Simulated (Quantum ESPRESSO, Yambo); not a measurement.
A series of runs on WS2 (2H monolayer).

The cell holds 3 atoms: 1 W and 2 S. Its edges and angles: a = 3.187 Å, b = 3.187 Å, c = 16.000 Å, α = 90.0°, β = 90.0°, γ = 120.0°. Vacuum lies along c.

```
W S
1.0
     3.18693    0.00000    0.00000
    -1.59347    2.75996    0.00000
     0.00000    0.00000   16.00000
W S
1 2
Cartesian
  0.0000 1.8400 8.0000
  1.5935 0.9200 9.5714
  1.5935 0.9200 6.4286
```

The structure was relaxed with PBE. The runs that relaxed it are not among those shown. Spin-orbit coupling is left out unless a run names it.

Binding of the lowest exciton below the direct gap on several meshes. Program: Yambo 5.3.0.

```tsv
run	100 / in-plane k points	binding (eV)
15×15×1	0.4444	0.571
9×9×1	1.235	0.720
6×6×1	2.778	0.811
```

Fit the values against 100 / in-plane k points by a straight line and predict the withheld run, 12×12×1 (100 / in-plane k points = 0.6944). How good is the prediction?

Least squares: the means are x = 1.486 and y = 0.701 eV; Σ(x − x̄)(y − ȳ) = 0.2724 and Σ(x − x̄)² = 2.817, so the slope is 0.0967.

binding: 0.557 +0.0967 x eV, with an r.m.s. residual of 0.032 eV. It predicts 0.624 eV; the run gave 0.633 eV, a miss of +0.009 eV, 4 % of the range of the series. The miss is well under the scatter of the fit, which is partly luck.

With all rows in place the slope between neighbours lies between +0.05854 and +0.2488, so the series is no line and its intercept is not to be trusted; the two rows nearest to it give 0.460 eV.

Limits: not at the basis limit; no spin-orbit coupling.

Wall times in the study that this comes from, which may hold more runs than are used here (PBE, WS2, 3 atoms, cutoff 62 Ry), on shared hosts:

| program | run | k-mesh | bands | hardware | wall time |
| --- | --- | --- | --- | --- | --- |
| Quantum ESPRESSO's pw.x | SCF | 12×12×1 | – | 8 MPI ranks of Arm Neoverse V2 | 10 s |
| Quantum ESPRESSO's pw.x | states at fixed density | 9×9×1 | 29 | 8 MPI ranks of Arm Neoverse V2 | 2.9 s |
| Quantum ESPRESSO's pw.x | states at fixed density | 12×12×1 | 29 | 8 MPI ranks of Arm Neoverse V2 | 4.7 s |
| Quantum ESPRESSO's pw.x | states at fixed density | 15×15×1 | 29 | 8 MPI ranks of Arm Neoverse V2 | 6.2 s |

Each time is that of one step. Some steps read the files of earlier runs, which need not all be listed here.

[Paths, hosts, dates, memory and timing lines, banners, echoed tables and standing remarks are left out of the program output.]

[Logs are printed without paths, hosts, clocks, repeated set-up lines and the standing remarks that a program may print on its own settings, such as how far it seeks lower states.]

[Runs of the session that timed out or met a known fault of the program may be left out.]

[Hosts, paths, dates, database ids (printed as entryN), source tags and the programs' standing remarks are cut or masked in the printed files.]

[This study's Quantum ESPRESSO runs used version 7.5.]
